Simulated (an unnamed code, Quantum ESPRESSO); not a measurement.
# 2H-WSSe, 1 layer: biaxial strain by an ASE script, part 2 of 2

How do the band edges of 2H-WSSe, 1 layer move against the vacuum when the sheet is stretched?

Quantum ESPRESSO 7.5; plane-wave DFT, PBE, GBRV ultrasoft pseudopotentials; geometry by the unnamed code with PAW datasets.

So far: The starting structure; Relaxation with the unnamed code.

### 3. The script

Under ESM bc1 levels count from the vacuum, or from the mean of the two vacuum levels where the sheet has a dipole, so band edges at unlike strains can be compared.

Level of this step: plane-wave DFT, PBE, GBRV ultrasoft pseudopotentials (Quantum ESPRESSO 7.5).

Contents of run.py:

```python
import json
import numpy as np
from ase import Atoms
from ase.calculators.espresso import Espresso, EspressoProfile

profile = EspressoProfile(command='mpirun -n 2 pw.x -nk 2', pseudo_dir='../pseudo')
pseudopotentials = {'S': 's_pbe_v1.4.uspp.F.UPF', 'Se': 'se_pbe_v1.uspp.F.UPF', 'W': 'w_pbe_v1.2.uspp.F.UPF'}
system = {'ecutwfc': 40, 'ecutrho': 200, 'occupations': 'smearing', 'smearing': 'fd', 'degauss': 0.002}


def calculator(name, kpts, **extra):
    data = dict(control=dict(tprnfor=True, verbosity='high', disk_io='none'),
                system=system | extra,
                electrons=dict(conv_thr=1e-09, mixing_beta=0.4, mixing_mode='plain',
                               electron_maxstep=100))
    return Espresso(profile=profile, directory=name, pseudopotentials=pseudopotentials, kpts=kpts, input_data=data)


def centre(atoms):
    z = atoms.positions[:, 2]
    atoms.positions[:, 2] -= (z.max() + z.min()) / 2  # ESM wants the slab about z = 0
    return atoms

sheet = Atoms(
    ['Se', 'W', 'S'],
    scaled_positions=[
        [0.3333333333, 0.6666666667, 0.4130239984],
        [0.0000000000, 0.0000000000, 0.5050934037],
        [0.3333333333, 0.6666666667, 0.5877043996]],
    cell=[
        [3.252463623672, 0.000000000000, 0.000000000000],
        [-1.626231811836, 2.816716122985, 0.000000000000],
        [0.000000000000, 0.000000000000, 18.604812808400]],
    pbc=True)

rows = []
for strain in [-0.03, -0.015, 0.0, 0.015, 0.03]:
    atoms = sheet.copy()
    atoms.set_cell(sheet.cell.array * [[1 + strain], [1 + strain], [1]], scale_atoms=True)
    atoms = centre(atoms)
    atoms.calc = calculator(f's{strain:+.3f}', (12, 12, 1), assume_isolated='esm', esm_bc='bc1', nbnd=17)
    energy = atoms.get_potential_energy()
    levels = np.array([atoms.calc.get_eigenvalues(kpt=i) for i in range(len(atoms.calc.get_ibz_k_points()))])
    top, bottom = levels[:, 12].max(), levels[:, 13].min()
    direct = (levels[:, 13] - levels[:, 12]).min()
    rows.append([strain, energy, top, bottom, direct])
    print(f'strain {strain:+.3f}: E = {energy:.5f} eV, valence top {top:.3f}, conduction bottom {bottom:.3f}, '
          f'gap {bottom - top:.3f}, least direct gap {direct:.3f} eV')

x, energy, top, bottom, direct = np.array(rows).T
area = np.linalg.norm(np.cross(*sheet.cell[:2]))
stiffness = np.polyfit(x, energy, 2)[0] / area * 16.0218  # C11 + C12, heights clamped
print(f'valence and conduction edges move by {np.polyfit(x, top, 1)[0]:.2f} and {np.polyfit(x, bottom, 1)[0]:.2f} eV per unit biaxial strain')
print(f'C11 + C12 with clamped heights: {stiffness:.1f} N/m')
json.dump(dict(rows=rows, stiffness=stiffness), open('result.json', 'w'))
```

Started as:

```sh
> OMP_NUM_THREADS=1 python run.py
```

The program printed:

```text
strain -0.030: E = -3088.20560 eV, valence top -5.357, conduction bottom -3.558, gap 1.799, least direct gap 2.046 eV
strain -0.015: E = -3088.29336 eV, valence top -5.387, conduction bottom -3.576, gap 1.810, least direct gap 1.861 eV
strain +0.000: E = -3088.32227 eV, valence top -5.421, conduction bottom -3.726, gap 1.695, least direct gap 1.695 eV
strain +0.015: E = -3088.29900 eV, valence top -5.417, conduction bottom -3.911, gap 1.506, least direct gap 1.547 eV
strain +0.030: E = -3088.22869 eV, valence top -5.365, conduction bottom -4.085, gap 1.281, least direct gap 1.415 eV
valence and conduction edges move by -0.32 and -9.26 eV per unit biaxial strain
C11 + C12 with clamped heights: 204.5 N/m
```

The input that ASE wrote for the first run, and its log:

```
&CONTROL
   verbosity        = 'high'
   tprnfor          = .true.
   disk_io          = 'none'
   pseudo_dir       = '../pseudo'
/
&SYSTEM
   nbnd             = 17
   ecutwfc          = 40
   ecutrho          = 200
   occupations      = 'smearing'
   degauss          = 0.002
   smearing         = 'fd'
   assume_isolated  = 'esm'
   esm_bc           = 'bc1'
   ntyp             = 3
   nat              = 3
   ibrav            = 0
/
&ELECTRONS
   electron_maxstep = 100
   conv_thr         = 1e-09
   mixing_mode      = 'plain'
   mixing_beta      = 0.4
/
&IONS
/
&CELL
/
&FCP
/
&RISM
/
ATOMIC_SPECIES
Se 78.971 se_pbe_v1.uspp.F.UPF
W 183.84 w_pbe_v1.2.uspp.F.UPF
S 32.06 s_pbe_v1.4.uspp.F.UPF

K_POINTS automatic
12 12 1  0 0 0

CELL_PARAMETERS angstrom
3.15488971496184 0.00000000000000 0.00000000000000
-1.57744485748092 2.73221463929545 0.00000000000000
0.00000000000000 0.00000000000000 18.60481280840000

ATOMIC_POSITIONS angstrom
Se -0.0000000002 1.8214764263 -1.6249480828  
W 0.0000000000 0.0000000000 0.0879859682  
S -0.0000000002 1.8214764263 1.6249480828
```

```text
Program PWSCF v.7.5 starts
[citation notice left out]

     Parallel version (MPI & OpenMP), running on       2 processor cores
     Number of MPI processes:                 2
     Threads/MPI process:                     1

     MPI processes distributed on     1 nodes
[... 1 line left out ...]

Warning: card &CELL ignored
Warning: card &FCP ignored
Warning: card &RISM ignored

     Current dimensions of program PWSCF are:
     Max number of different atomic species (ntypx) = 10
     Max number of k-points (npk) =  40000
     Max angular momentum in pseudopotentials (lmaxx) =  4
     Message from routine setup:
     using ibrav=0 with symmetry is DISCOURAGED, use correct ibrav instead

     K-points division:     npool     =       2
     Subspace diagonalization in iterative solution of the eigenvalue problem:
     a serial algorithm will be used

     G-vector sticks info
     --------------------
     sticks:   dense  smooth     PW     G-vecs:    dense   smooth      PW
     Sum         499     385    121                51885    36801    6355

     Using Slab Decomposition

     bravais-lattice index     =            0
     lattice parameter (alat)  =       5.9619  a.u.
     unit-cell volume          =    1082.2333 (a.u.)^3
     number of atoms/cell      =            3
     number of atomic types    =            3
     number of electrons       =        26.00
     number of Kohn-Sham states=           17
     kinetic-energy cutoff     =      40.0000  Ry
     charge density cutoff     =     200.0000  Ry
     scf convergence threshold =      1.0E-09
     mixing beta               =       0.4000
     number of iterations used =            8  plain     mixing
     Exchange-correlation=  SLA  PW   PBX  PBC
                           (   1   4   3   4   0   0   0)

     Effective Screening Medium Method
     =================================
     Boundary Conditions: Vacuum-Slab-Vacuum
     total charge in unit cell        =   0.0000
     grid points for fit at edges     =        4

[... 10 lines left out ...]
     PseudoPot. # 1 for Se read from file:
     ../pseudo/se_pbe_v1.uspp.F.UPF
     Pseudo is Ultrasoft + core correction, Zval =  6.0
     Generated by new atomic code, or converted to UPF format
     Using radial grid of  877 points,  6 beta functions with:
                l(1) =   0
                l(2) =   0
                l(3) =   1
                l(4) =   1
                l(5) =   2
                l(6) =   2
     Q(r) pseudized with  8 coefficients,  rinner =    1.300   1.300   1.300
                                                       1.300   1.300

     PseudoPot. # 2 for W  read from file:
     ../pseudo/w_pbe_v1.2.uspp.F.UPF
     Pseudo is Ultrasoft + core correction, Zval = 14.0
     Generated by new atomic code, or converted to UPF format
     Using radial grid of  923 points,  8 beta functions with:
                l(1) =   0
[... 565 lines left out ...]

          k = 0.0000 0.0000 0.0000 (  4535 PWs)   bands (ev):

   -79.2370 -43.5519 -43.3234 -43.3234 -20.5054 -18.9126 -11.9155  -8.0176
    -8.0176  -7.8422  -6.4864  -6.4864  -5.6477  -2.1796  -2.1796  -1.8879
    -1.8879

     occupation numbers
     1.0000   1.0000   1.0000   1.0000   1.0000   1.0000   1.0000   1.0000
     1.0000   1.0000   1.0000   1.0000   1.0000   0.0000   0.0000   0.0000
     0.0000

[... 144 lines left out ...]

     the Fermi energy is    -4.3329 ev

!    total energy              =    -226.97894466 Ry
     estimated scf accuracy    <          8.9E-10 Ry
     smearing contrib. (-TS)   =      -0.00000000 Ry
     internal energy E=F+TS    =    -226.97894466 Ry

     The total energy is F=E-TS. E is the sum of the following terms:
     one-electron contribution =     702.81955351 Ry
     hartree contribution      =    -356.13226196 Ry
     xc contribution           =     -79.59697950 Ry
     ewald contribution        =    -494.06925670 Ry

     convergence has been achieved in  27 iterations

     negative rho (up, down):  6.621E-02 0.000E+00

     Forces acting on atoms (cartesian axes, Ry/au):

     atom    1 type  1   force =     0.00000000    0.00000000   -0.02874025
     atom    2 type  2   force =     0.00000000    0.00000000   -0.00064334
     atom    3 type  3   force =     0.00000000    0.00000000    0.02931056
     The non-local contrib.  to forces
     atom    1 type  1   force =     0.00000000    0.00000000    0.29508238
     atom    2 type  2   force =     0.00000000    0.00000000   -0.05792407
     atom    3 type  3   force =     0.00000000    0.00000000   -0.27071435
     The ionic contribution  to forces
     atom    1 type  1   force =     0.00000000   -0.00000000  -47.21692918
     atom    2 type  2   force =    -0.00000000    0.00000000    0.82786447
     atom    3 type  3   force =     0.00000000   -0.00000000   46.38906471
     The local contribution  to forces
     atom    1 type  1   force =     0.00000000   -0.00000000   46.92297450
     atom    2 type  2   force =     0.00000000   -0.00000000   -0.76754890
     atom    3 type  3   force =     0.00000000   -0.00000000  -46.10242174
     The core correction contribution to forces
     atom    1 type  1   force =    -0.00000000    0.00000000   -0.02989792
     atom    2 type  2   force =     0.00000000   -0.00000000   -0.00290121
     atom    3 type  3   force =    -0.00000000    0.00000000    0.01347061
     The Hubbard contrib.    to forces
     atom    1 type  1   force =     0.00000000    0.00000000    0.00000000
     atom    2 type  2   force =     0.00000000    0.00000000    0.00000000
     atom    3 type  3   force =     0.00000000    0.00000000    0.00000000
     The SCF correction term to forces
     atom    1 type  1   force =    -0.00000000    0.00000000    0.00002997
     atom    2 type  2   force =    -0.00000000   -0.00000000   -0.00013364
     atom    3 type  3   force =    -0.00000000    0.00000000   -0.00008866

     Total force =     0.041055     Total SCF correction =     0.000163
     Message from routine punch:
     Nothing written, as per user request (disk_io='none')

[... 1 line left out ...]

[... 1 line left out ...]

[... 1 line left out ...]

[... 3 lines left out ...]

[... 1 line left out ...]

[... 2 lines left out ...]

[... 1 line left out ...]

[... 1 line left out ...]

=------------------------------------------------------------------------------=
   JOB DONE.
=------------------------------------------------------------------------------=
```

This step gave:

| Quantity | Value |
| --- | --- |
| biaxial stiffness | 204.5 N/m |

The band edge from the vacuum level by biaxial strain:

| biaxial strain (%) | valence top (eV) | conduction bottom (eV) |
| --- | --- | --- |
| -3.00 | -5.36 | -3.56 |
| -1.50 | -5.39 | -3.58 |
| 0.00 | -5.42 | -3.73 |
| 1.50 | -5.42 | -3.91 |
| 3.00 | -5.37 | -4.08 |

Gap against biaxial strain:

| biaxial strain (%) | on the mesh (eV) | least direct (eV) |
| --- | --- | --- |
| -3.00 | 1.80 | 2.05 |
| -1.50 | 1.81 | 1.86 |
| 0.00 | 1.70 | 1.70 |
| 1.50 | 1.51 | 1.55 |
| 3.00 | 1.28 | 1.41 |

Table of energy over the lowest by biaxial strain:

| biaxial strain (%) | energy over the lowest (meV) |
| --- | --- |
| -3.00 | 117 |
| -1.50 | 28.9 |
| 0.00 | 0 |
| 1.50 | 23.3 |
| 3.00 | 93.6 |

### 4. The script: PBEsol, GBRV ultrasoft

Level of this step: plane-wave DFT, PBEsol, GBRV ultrasoft pseudopotentials (Quantum ESPRESSO 7.5).

run.py is the input of step 3 with these lines changed:

```diff
@@ -6,3 +6,3 @@
 profile = EspressoProfile(command='mpirun -n 2 pw.x -nk 2', pseudo_dir='../pseudo')
-pseudopotentials = {'S': 's_pbe_v1.4.uspp.F.UPF', 'Se': 'se_pbe_v1.uspp.F.UPF', 'W': 'w_pbe_v1.2.uspp.F.UPF'}
+pseudopotentials = {'S': 's_pbesol_v1.4.uspp.F.UPF', 'Se': 'se_pbesol_v1.uspp.F.UPF', 'W': 'w_pbesol_v1.2.uspp.F.UPF'}
 system = {'ecutwfc': 40, 'ecutrho': 200, 'occupations': 'smearing', 'smearing': 'fd', 'degauss': 0.002}
```

Started as:

```sh
> OMP_NUM_THREADS=1 python run.py
```

The program printed:

```text
strain -0.030: E = -3081.86989 eV, valence top -5.422, conduction bottom -3.630, gap 1.792, least direct gap 2.039 eV
strain -0.015: E = -3081.90152 eV, valence top -5.449, conduction bottom -3.645, gap 1.803, least direct gap 1.854 eV
strain +0.000: E = -3081.87654 eV, valence top -5.480, conduction bottom -3.792, gap 1.688, least direct gap 1.688 eV
strain +0.015: E = -3081.80157 eV, valence top -5.468, conduction bottom -3.976, gap 1.492, least direct gap 1.539 eV
strain +0.030: E = -3081.68155 eV, valence top -5.413, conduction bottom -4.146, gap 1.267, least direct gap 1.407 eV
valence and conduction edges move by -0.02 and -9.09 eV per unit biaxial strain
C11 + C12 with clamped heights: 196.1 N/m
```

Read from the output:

* biaxial stiffness: 196.1 N/m

Table of band edge from the vacuum level by biaxial strain:

| biaxial strain (%) | valence top (eV) | conduction bottom (eV) |
| --- | --- | --- |
| -3.00 | -5.42 | -3.63 |
| -1.50 | -5.45 | -3.65 |
| 0.00 | -5.48 | -3.79 |
| 1.50 | -5.47 | -3.98 |
| 3.00 | -5.41 | -4.15 |

Gap against biaxial strain:

| biaxial strain (%) | on the mesh (eV) | least direct (eV) |
| --- | --- | --- |
| -3.00 | 1.79 | 2.04 |
| -1.50 | 1.80 | 1.85 |
| 0.00 | 1.69 | 1.69 |
| 1.50 | 1.49 | 1.54 |
| 3.00 | 1.27 | 1.41 |

Energy over the lowest against biaxial strain:

| biaxial strain (%) | energy over the lowest (meV) |
| --- | --- |
| -3.00 | 31.6 |
| -1.50 | 0 |
| 0.00 | 25.0 |
| 1.50 | 100.0 |
| 3.00 | 220 |

### 5. Worked from the printed numbers

Under equal strain ε in the plane, E = A (C11 + C12) ε². From the points at ±1.5 %: d²E/dε² = (28.92 + 23.27 − 2 × 0.00) meV / 0.015² = 232 eV, and 232/(2 × 9.161 Å²) × 16.02 = 203 N/m.

### 6. What came out

| Property | Result |
| --- | --- |
| C11 + C12, heights clamped, PBE, GBRV ultrasoft | 204 N/m |
| gap on the mesh at zero strain, PBE, GBRV ultrasoft | 1.70 eV |
| valence top below the mean of the two vacuum levels at zero strain, PBE, GBRV ultrasoft | 5.42 eV |
| C11 + C12, heights clamped, PBEsol, GBRV ultrasoft | 196 N/m |
| gap on the mesh at zero strain, PBEsol, GBRV ultrasoft | 1.69 eV |
| valence top below the mean of the two vacuum levels at zero strain, PBEsol, GBRV ultrasoft | 5.48 eV |

What this shows: The sheet's biaxial stiffness comes to 204 N/m and its gap at zero strain to 1.70 eV (PBE, GBRV ultrasoft). From −3 % to +3 % the gap on the mesh goes from 1.80 to 1.28 eV; it is direct at some strains and indirect at others. The valence top and conduction bottom bend along the series, so the script's straight-line slope describes them poorly. Heights are clamped under strain, which makes a sheet with several atomic planes too stiff. Zero strain is the PBE cell; under PBEsol the energy is lowest near -1.4 %, so its stiffness is taken away from its own minimum. Semilocal gaps are too small. The sheet carries a dipole, so the two faces have unlike vacuum levels and the zero lies between them. Spin-orbit coupling is left out; depending on the atoms that carry the levels of interest, it can split and shift them by tenths of an eV to an eV or more.

[Logs are printed without paths, hosts, clocks, repeated set-up lines and the standing remarks that a program may print on its own settings, such as how far it seeks lower states.]

[Hosts, paths, dates, database ids (printed as entryN), source tags and the programs' standing remarks are cut or masked in the printed files.]

[Maps of the electrostatic potential energy from the unnamed code leave out the sawtooth potential of an applied field or a dipole correction, so their vacuum need not be flat; planar profiles and work functions include it.]
